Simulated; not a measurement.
## WS2 (2H monolayer): band edges against the vacuum level

Wanted: ionisation potential and electron affinity of WS2 (2H monolayer) from density functionals and G0W0.

Method: density functionals and G0W0, plane waves, PAW, Coulomb interaction cut off across the vacuum.

## Step 1: Set-up

The cell holds 3 atoms: 1 W and 2 S. Its edges and angles: a = 3.124 Å, b = 3.124 Å, c = 29.500 Å, α = 90.0°, β = 90.0°, γ = 120.0°. Vacuum lies along c.

Coordinates:

```cif
data_structure
_symmetry_space_group_name_H-M 'P 1'
_symmetry_Int_Tables_number 1
_cell_length_a 3.1237
_cell_length_b 3.1237
_cell_length_c 29.5000
_cell_angle_alpha 90.000
_cell_angle_beta 90.000
_cell_angle_gamma 120.000
_cell_volume 249.27
loop_
_atom_site_label
_atom_site_type_symbol
_atom_site_fract_x
_atom_site_fract_y
_atom_site_fract_z
_atom_site_occupancy
W1 W 0.33333 0.66667 0.50000 1
S2 S 0.66667 0.33333 0.55331 1
S3 S 0.66667 0.33333 0.44669 1
```

The structure was relaxed with PBEsol-D3(BJ). The runs that relaxed it are not among those shown. Spin-orbit coupling is left out unless a step names it. The default PAW set here is soft_2. Its files were made with PBE. The Coulomb interaction is cut off across the vacuum.

## Step 2: PBEsol, 9×9×1 mesh

Levels along a band path, at the cheap level, show where the edges lie and whether the meshes to come will hold them.

This step: DFT, PBEsol, plane waves, PAW.

Contents of input.yaml:

```yaml
crystal:
  lattice:
    - [3.1236500045, 0.0, 0.0]
    - [-1.5618250022, 2.7051602564, 0.0]
    - [0.0, 0.0, 29.5]
  atoms:
    - { symbol: W, position: [0.3333333333, 0.6666666667, 0.5] }
    - { symbol: S, position: [0.6666666667, 0.3333333333, 0.5533086479] }
    - { symbol: S, position: [0.6666666667, 0.3333333333, 0.4466913521] }
  periodic: [true, true, false]
kpoints:
  mp_grid: { grid: [9, 9, 1] }
  band_path:
    path:
      - [0, 0, 0]
      - [0.5, 0, 0]
      - [0.3333333333333, 0.3333333333333, 0]
      - [0, 0, 0]
    npoints: 10
hamiltonian:
  xc: pbesol
scf:
  occupations: { method: fermi_dirac, width: 0.02 }
  n_extra_bands: 5
output:
  eigenvalues: true
  write_density: true
  write_potential: true
  elf: true
  volumetric_format: npy
```

Launch:

```bash
$ dft run input.yaml --threads 3 --pin off --max-ram 92160MiB --backend cuda --events-out ev --progress --plain --runs-dir out --devices 1 --max-vram 13GiB  # rebuilt from the run's record
```

Numbers of over 12 decimals in the logs are rounded to 6 here.

Log:

```text
scf.n_extra_bands = 5 over 13 filled bands (N_el = 26.0): the run solves 18 bands
GPUs: using 1 of 1 available (devices: 1).
Engine: dft, x86_64-unknown-linux-gnu
Pseudopotentials: kind: paw
Pseudopotential: W, paw, valence charge 14, recommended cutoff 420 eV (normal), W.paw
Pseudopotential: S, paw, valence charge 6, recommended cutoff 420 eV (normal), S.paw
Functional definition: PBEsol
  exchange = pbesol_x
  correlation = pbesol_c
device memory: the entry about to start is reckoned to put 1.6 GiB on a device that reports 52.5 GiB free (of which the cap on the GPU budget leaves the run 13.0 GiB)
GPU FFT provider: cuFFT
GPU libraries: cuBLAS 13.8.2, cuFFT 12.4.0, cuSOLVER 12.3.4
Crystal: 3 atoms, lattice volume = 249.274 Å³
Basis set: ecut = 420 eV, 4827 PW (Γ)
Bands: 18, of which v1, the nominal top of the filled ones, is band 13 counted from 1 (12 counted from 0)
Symmetry: 12 space group operations
Space group: P-6m2 (ITA 187), of the structure as read, at distance tolerance 6.3e-5 Å
k-points: 12 of 81 (time reversal used)
Non-local potential: W, projectors of the file, l = 0: 3, l = 1: 2, l = 2: 2, l = 3: 1
Non-local potential: S, projectors of the file, l = 0: 2, l = 1: 2, l = 2: 2
PAW form: soft (Blöchl's): semilocal exchange-correlation on the pseudo side does not see the compensation charge
PAW frozen core: W, regenerated for the run's functional, and the local potential with it (the file was generated under x = pbe(κ = 0.804, μ = 0.219515), c = pbe(β = 0.066725))
PAW frozen core: S, regenerated for the run's functional, and the local potential with it (the file was generated under x = pbe(κ = 0.804, μ = 0.219515), c = pbe(β = 0.066725))
PAW one-centre angular grid: W, 590 points (default); XC on 64 Gauss nodes
PAW one-centre angular grid: S, 110 points (default); XC on 64 Gauss nodes
Initial density: superposition of atomic densities (neutral atoms: chi_scale 0, normalization atom), corrected by the library's trained network
Initial wavefunctions: pseudopotential atomic-orbital guess
GPU buffer pool allocated for 115200 grid points (all kernels)
GPU transforms: local potential and band sums: pruned to the plane-wave sphere, on 24×24×200
Functional: x = pbesol(κ = 0.804, μ = 0.123457), c = pbesol(β = 0.046)
SCF iter   1: F=—  HF=-12029.058541 eV  |F-HF|=—  |Δ(HF+E_count)|=         —  Δρ=4.53e-3  dr2=1.22e-1  ethr=1.77e-3  ⟨swp⟩=16.4  Hψ=2312  notcnv=0
preconditioner: auto → none  [insulator: Δε(μ)=2.016 eV  Ē_g=9.446 eV  σ=0.020 eV  W_gap=1.00  n_scr=16 (ndim 8)  ℏωp=10.0 eV  f_vac=0.760  D(μ)=0.00/eV (n_scr^D=0)  ε∞_Penn≈2.1]
SCF iter   2: F=—  HF=-12029.114616 eV  |F-HF|=—  |Δ(HF+E_count)|=   5.61e-2  Δρ=6.65e-3  dr2=4.25e-1  ethr=4.71e-4  ⟨swp⟩=4.9  Hψ=692  notcnv=0  defer=12  recentre
SCF iter   3: F=—  HF=-12029.046181 eV  |F-HF|=—  |Δ(HF+E_count)|=   6.84e-2  Δρ=1.56e-3  dr2=3.64e-3  ethr=4.71e-4  ⟨swp⟩=3.6  Hψ=417  notcnv=0  defer=12
SCF iter   4: F=—  HF=-12029.049132 eV  |F-HF|=—  |Δ(HF+E_count)|=   2.95e-3  Δρ=4.68e-4  dr2=4.89e-4  ethr=1.40e-5  ⟨swp⟩=3.8  Hψ=680  notcnv=0  defer=12
SCF iter   5: F=—  HF=-12029.049331 eV  |F-HF|=—  |Δ(HF+E_count)|=   1.99e-4  Δρ=1.37e-4  dr2=2.79e-5  ethr=1.88e-6  ⟨swp⟩=3.2  Hψ=407  notcnv=0  defer=12
SCF iter   6: F=—  HF=-12029.049433 eV  |F-HF|=—  |Δ(HF+E_count)|=   1.02e-4  Δρ=4.45e-5  dr2=8.06e-6  ethr=1.07e-7  ⟨swp⟩=3.4  Hψ=480  notcnv=0  defer=12
SCF iter   7: F=—  HF=-12029.049431 eV  |F-HF|=—  |Δ(HF+E_count)|=   1.72e-6  Δρ=1.82e-5  dr2=1.30e-6  ethr=3.10e-8  ⟨swp⟩=2.6  Hψ=356  notcnv=0  defer=12
SCF iter   8: F=-12029.049431 eV  HF=-12029.049431 eV  |F-HF|=1.50e-8  |Δ(HF+E_count)|=   2.12e-7  Δρ=2.07e-6  dr2=1.96e-8  ethr=3.85e-10  ⟨swp⟩=13.5  Hψ=1277  notcnv=0
SCF 1 converged in 8 iterations: F = -12029.049431 eV  dr2 = 1.96e-8
[...]
device memory: the entry about to start is reckoned to put 1.6 GiB on a device that reports 52.2 GiB free (of which the cap on the GPU budget leaves the run 13.0 GiB)
NSCF: frozen V_eff on 31 k-points, pencils in batches of 32, up to order 80
WARN: The output density's exchange-correlation potential varies sharply where the density is thin. Do not read a vacuum level from v_tot or v_xc, or from such a field of the output density. On a cell that repeats whose density bears no net charge and no dipole along the vacuum's axis use v_es (v_loc + v_h of the components); under efield.dipole_correction with no amplitude use v_es + v_field, which holds any externa [...]
SCF converged after 8 iterations
Free energy (F): -12029.049431 eV
Harris-Foulkes:  -12029.049431 eV  (|F-HF|=1.50e-8)
Internal energy: -12029.049431 eV  (E = F + TS)
E sigma→0 (E₀):  -12029.049431 eV
Fermi energy:    -4.700042 eV
--- Per-component energies (eV) ---
  E_band       = -622.918993
  E_kinetic    = 667.941510
  E_local      = -44571.499470  (includes V_loc(G=0)·N_el)
  E_nonlocal   = 60.341988
  E_hartree    = 21886.565554
  E_xc         = -459.026425
  E_vxc        = -415.367892  (∫ρ·V_xc dr)
  E_paw        = -9604.589723  (= ΣΔE_a)
  E_vpaw       = -137.478942  (= ΣTr[D̂ρ^β])
  E_aug_tail   = -0.000065  (compensation charges beyond the density's cutoff)
  E_ewald      = 19990.871509
  E_core_change = 0.345691  (= ΣΔE_core)
  E_smearing   = -0.000000  (= −TS)
  E_closure    = -0.000000  (closes the sum)
  Σ components = -12029.049431   (vs F -12029.049431, Δ=0.00e0)
--- Band table (eV; the first three rows and the last of 12) ---
  k-point 0: bands = [... 9 lower, -7.9776, -7.2313, -7.2313, -5.9270, -2.6671, -2.6671, -2.5082, -2.5082, ... 1 higher]
  k-point 1: bands = [... 9 lower, -8.3196, -7.5599, -7.0562, -6.0121, -3.0247, -2.8186, -2.6974, -2.2855, ... 1 higher]
  k-point 2: bands = [... 9 lower, -8.2135, -7.7712, -7.3018, -6.5033, -3.4514, -2.9979, -2.5747, -1.5684, ... 1 higher]
  k-point 11: bands = [... 9 lower, -9.6229, -9.0726, -8.1694, -5.7125, -3.6764, -2.4598, -1.5115, 0.1691, ... 1 higher]
```

The job ended after 4.7 s (1 × NVIDIA H100 80GB HBM3 (shared by 6 runs) with 3 threads of AMD EPYC 7R13 (Zen 3), shared host; peak memory 0.97 GiB).

In the SCF lines HF is the Harris–Foulkes energy and dr2 the Hartree energy of the density residual, in eV; the loop may stop once dr2 is under the threshold and the program's other checks hold. Hψ counts applications of the Hamiltonian.

This step gave:

| Quantity | Value |
| --- | --- |
| filled bands | 13 |
| gap | 1.989 eV |
| valence top at | K |
| conduction bottom at | k = (0.167, 0.167, 0.000) |
| least direct gap | 2.036 eV |
| cell height | 29.5 Å |
| thickness between outer atoms | 3.145 Å |
| ionisation potential (top face) | 5.712 eV |
| electron affinity (top face) | 3.723 eV |

The gap is indirect, with the least direct gap 0.05 eV higher.

Planar mean of the electrostatic potential energy against height above the sheet's middle:

```
height above the sheet's middle (Å)  planar mean of the electrostatic potential energy (eV)
                                 -5                                                -0.00138
                                 -4                                                 -0.0255
                                 -3                                                  -0.586
                                 -2                                                   -10.8
                                 -1                                                   -12.8
                                  0                                                   -23.9
                                  1                                                   -12.8
                                  2                                                   -10.8
                                  3                                                  -0.586
                                  4                                                 -0.0255
                                  5                                                -0.00138
```

## Step 3: HSE06, 9×9×1 mesh

The screened hybrid is the usual rung above semilocal functionals: a quarter of exact exchange, cut off beyond a few ångström.

This step: DFT, HSE06, plane waves, PAW.

input.yaml, the sections that differ from step 2:

```yaml
kpoints:
  mp_grid: { grid: [9, 9, 1] }
  band_path:
    path:
      - [0.0, 0.0, 0.0]
      - [0.5, 0.0, 0.0]
      - [0.3333333333, 0.3333333333, 0.0]
      - [0.1666666667, 0.1666666667, 0.0]
    npoints: 1
hamiltonian:
  xc: hse06
scf:
  occupations: { method: fixed }
  n_extra_bands: 5
# crystal, output: as in step 2
```

Log:

```text
[...]
GPUs: using 1 of 1 available (devices: 1).
[...]
davidson cushion auto → on  (no smearing: the cushion is to keep the highest requested band from converging to the state above it; pin scf.eigensolver.cushion to override)
[...]
GPU FFT provider: cuFFT
GPU libraries: cuBLAS 13.8.2, cuFFT 12.4.0, cuSOLVER 12.3.4
Crystal: 3 atoms, lattice volume = 249.274 Å³
Basis set: ecut = 420 eV, 4827 PW (Γ)
Bands: 18, of which v1, the nominal top of the filled ones, is band 13 counted from 1 (12 counted from 0)
Symmetry: 12 space group operations
[...]
k-points: 12 of 81 (time reversal used)
[...]
GPU buffer pool allocated for 115200 grid points (all kernels)
[...]
SCF iter   1: F=—  HF=-12191.372140 eV  |F-HF|=—  |Δ(HF+E_count)|=         —  Δρ=2.71e-3  dr2=9.85e-3  ethr=1.77e-3  ⟨swp⟩=11.2  Hψ=1176  notcnv=0
[...]
NSCF: frozen V_eff on 4 k-points
[...]
hybrid SCF converged: 2 outer / 9 inner (+4 warm-up), last move |dexx| = 1.39e-7 eV, tail = 1.18e-7 eV
Stability not checked: this state was not tested for a lower state beside it, because the functional holds exact exchange (a hybrid, or Hartree-Fock), whose exchange loop this test does not read (fock_operator; see scf.lower_state_search)
Free energy (F): -12193.460385 eV
Frozen-core exchange: fock
[...]
Internal energy: -12193.460385 eV  (E = F + TS)
E sigma→0 (E₀):  -12193.460385 eV
Fermi energy:    -6.069258 eV
[...]
--- Band table (eV; the first three rows and the last of 12) ---
  k-point 0: bands = [... 9 lower, -8.7419, -7.8181, -7.8181, -6.3201, -2.2847, -2.2847, -2.1745, -2.1745, ... 1 higher]
  k-point 1: bands = [... 9 lower, -9.0850, -8.1824, -7.7061, -6.4301, -2.7268, -2.4265, -2.3833, -1.8643, ... 1 higher]
  k-point 2: bands = [... 9 lower, -8.9176, -8.4884, -8.0140, -6.9856, -3.1823, -2.7062, -2.1554, -1.0678, ... 1 higher]
  k-point 11: bands = [... 9 lower, -10.5913, -9.9245, -9.0006, -6.0693, -3.5074, -1.9979, -1.0499, 0.8618, ... 1 higher]
  the weakly bound empty levels are not read free of the cell's end (exact_exchange)
```

Elapsed: 33 s, on 1 × NVIDIA H100 80GB HBM3 (shared by 6 runs) with 3 threads; peak memory 1.5 GiB; 35 s of CPU time.

Numbers from this step:

* gap: 2.562 eV
* valence top at: K
* conduction bottom at: K
* least direct gap: 2.562 eV
* cell height: 29.5 Å
* thickness between outer atoms: 3.145 Å
* ionisation potential (top face): 6.069 eV
* electron affinity (top face): 3.507 eV
* exact-exchange fraction: 0.25

The gap stands +0.57 eV against PBEsol, and the conduction bottom moves to (0.333, 0.333, 0.000).

## Step 4: G0W0@PBEsol, 213 bands, 9×9×1 mesh

Now the one-shot GW correction: screening in the RPA, then the self-energy of the levels asked for.

This step: G0W0 on PBEsol, plane waves, PAW.

Contents of input.yaml:

```yaml
crystal:
  lattice:
    - [3.1236500045, 0.0, 0.0]
    - [-1.5618250022, 2.7051602564, 0.0]
    - [0.0, 0.0, 29.5]
  atoms:
    - { symbol: W, position: [0.3333333333, 0.6666666667, 0.5] }
    - { symbol: S, position: [0.6666666667, 0.3333333333, 0.5533086479] }
    - { symbol: S, position: [0.6666666667, 0.3333333333, 0.4466913521] }
  periodic: [true, true, false]
kpoints:
  mp_grid: { grid: [9, 9, 1] }
hamiltonian:
  xc: pbesol
scf:
  occupations: { method: fixed }
gw:
  n_empty_bands: 200
  ecut_chi: 50
  qp_bands: [v2, c2]
  qp_kpoints: band_edges
  screening: { model: contour_deformation }
```

Log:

```text
GPUs: using 1 of 1 available (devices: 1).
[...]
GPU FFT provider: cuFFT
GPU libraries: cuBLAS 13.8.2, cuFFT 12.4.0, cuSOLVER 12.3.4
Crystal: 3 atoms, lattice volume = 249.274 Å³
Basis set: ecut = 420 eV, 4827 PW (Γ)
Bands: 17, of which v1, the nominal top of the filled ones, is band 13 counted from 1 (12 counted from 0)
Symmetry: 12 space group operations
[...]
k-points: 12 of 81 (time reversal used)
[...]
1    15     -2.8187   -13.6330    -3.7788   -18.4064  0.7542    -1.7988    -1.8241  root
[...]
11    12     -8.1695   -19.9277     2.9887   -16.7082  0.7134    -8.4020    -8.4003  root
    11    13     -5.7125   -18.8367     0.6801   -18.2550  0.7527    -5.6143    -5.6141  root
    11    14     -3.6764   -15.8475    -3.2962   -20.1283  0.7544    -2.6705    -2.6919  root
    11    15     -2.4599   -12.0315    -4.0143   -16.9854  0.7518    -1.4959    -1.5204  root
[key lines of the parts left out:]
SCF converged after 8 iterations
Free energy (F): -12029.049431 eV
Fermi energy:    -5.712532 eV
```

Wall time 28 s (1 × NVIDIA H100 80GB HBM3 (shared by 6 runs) with 3 threads); peak memory 1.4 GiB; 44 s of CPU time.

This step gave:

| Quantity | Value |
| --- | --- |
| bands summed | 213 |
| plane waves in the screening matrix | 197 |
| G0W0 gap on the mesh | 2.834 eV |
| k of the valence top | 0.3333, 0.3333, 0 |
| k of the conduction bottom | 0.1111, 0.2222, 0 |
| starting gap on the mesh | 2.036 eV |
| least direct G0W0 gap on the computed points | 2.922 eV |

The gap on the mesh goes from 2.04 eV to 2.83 eV, a correction of +0.80 eV, though a band edge has moved to another state. The start differs from the 1.99 eV found before because this mesh misses an edge.

## Step 5: G0W0@PBEsol, 496 bands, 9×9×1 mesh

Bands and screening cutoff are moved together, since each hides the error of the other.

Edit input.yaml of step 4 so:

```diff
@@ -16,5 +16,6 @@
   occupations: { method: fixed }
+  convergence: { dr2_threshold: 1.0e-10 }
 gw:
-  n_empty_bands: 200
-  ecut_chi: 50
+  n_empty_bands: 483
+  ecut_chi: 90.0
   qp_bands: [v2, c2]
```

Log:

```text
GPUs: using 1 of 1 available (devices: 1).
[...]
GPU FFT provider: cuFFT
GPU libraries: cuBLAS 13.8.2, cuFFT 12.4.0, cuSOLVER 12.3.4
Crystal: 3 atoms, lattice volume = 249.274 Å³
Basis set: ecut = 420 eV, 4827 PW (Γ)
Bands: 17, of which v1, the nominal top of the filled ones, is band 13 counted from 1 (12 counted from 0)
Symmetry: 12 space group operations
[...]
k-points: 12 of 81 (time reversal used)
[...]
1    15     -2.8187   -13.6330    -4.0587   -18.4063  0.7488    -2.0921    -2.1041  root
[...]
11    12     -8.1695   -19.9277     2.7132   -16.7082  0.7088    -8.6847    -8.6756  root
    11    13     -5.7126   -18.8367     0.3922   -18.2549  0.7474    -5.9027    -5.9022  root
    11    14     -3.6765   -15.8474    -3.6057   -20.1283  0.7480    -2.9922    -3.0014  root
    11    15     -2.4599   -12.0315    -4.2468   -16.9853  0.7473    -1.7400    -1.7530  root
[key lines of the parts left out:]
SCF converged after 11 iterations
Free energy (F): -12029.049431 eV
Fermi energy:    -5.712582 eV
```

Wall time 54 s (1 × NVIDIA H100 80GB HBM3 (shared by 6 runs) with 3 threads); peak memory 2.2 GiB.

This step gave:

| Quantity | Value |
| --- | --- |
| bands summed | 496 |
| plane waves in the screening matrix | 519 |
| G0W0 gap on the mesh | 2.863 eV |
| k of the valence top | 0.3333, 0.3333, 0 |
| k of the conduction bottom | 0.1111, 0.2222, 0 |
| starting gap on the mesh | 2.036 eV |
| least direct G0W0 gap on the computed points | 2.901 eV |

Against the run with 9×9×1 mesh, 200 empty bands, screening to 50 eV, the gap moves by +0.03 eV.

## Step 6: Edges on one scale

Energies in eV below the vacuum level of the top face. Times are wall times on 1 × NVIDIA H100 80GB HBM3 (shared by 6 runs) with 3 threads of AMD EPYC 7R13 (Zen 3), shared host, good to a factor of about two.

```
                 level   mesh  ionisation potential  electron affinity  difference   time
                PBEsol  9×9×1                  5.71               3.72        1.99  4.7 s
                 HSE06  9×9×1                  6.07               3.51        2.56   33 s
G0W0@PBEsol, 213 bands  9×9×1                  5.61               2.78        2.83   28 s
G0W0@PBEsol, 496 bands  9×9×1                  5.90               3.04        2.86   54 s
```

## Step 7: Outcome

```json
{
 "PBEsol": "IP 5.71 eV, EA 3.72 eV",
 "HSE06": "IP 6.07 eV, EA 3.51 eV",
 "G0W0@PBEsol, 496 bands (short of the band limit)": "IP 5.90 eV, EA 3.04 eV",
 "estimated G0W0 limit": "IP 6.12 eV, EA 3.23 eV",
 "known limits": "not at the basis limit; coarse mesh for a sheet; no spin-orbit coupling"
}
```

**Reading.** From 213 to 496 bands the ionisation potential grows by +0.29 eV while the gap changes by +0.03 eV. A line in one over the bands estimates limits of 6.12 eV and 3.23 eV. The 9×9×1 mesh misses a band edge: over a band path and the mesh of a run apart the PBEsol gap is 1.99 eV, so the G0W0 gap over the zone may lie about 0.05 eV below its value on the mesh. Absolute G0W0 levels, the valence edge above all, usually converge more slowly with bands than the gap, and all values hold for this one mesh. The mesh in the plane is coarse for a sheet; gap and any exciton binding can still move on denser ones. The many-body steps are scalar-relativistic: spin-orbit coupling is not in them.

[Paths, hosts, dates, memory and timing lines, banners, echoed tables and standing remarks are left out of the program output.]

[Logs are printed without paths, hosts, clocks, repeated set-up lines and the standing remarks that a program may print on its own settings, such as how far it seeks lower states.]

[Runs of the session that timed out or met a known fault of the program may be left out.]

[Cells called generated may have been cut or substituted from an entry of the Crystallography Open Database or the Materials Project.]

[Hosts, paths, dates, database ids (printed as entryN), source tags and the programs' standing remarks are cut or masked in the printed files.]
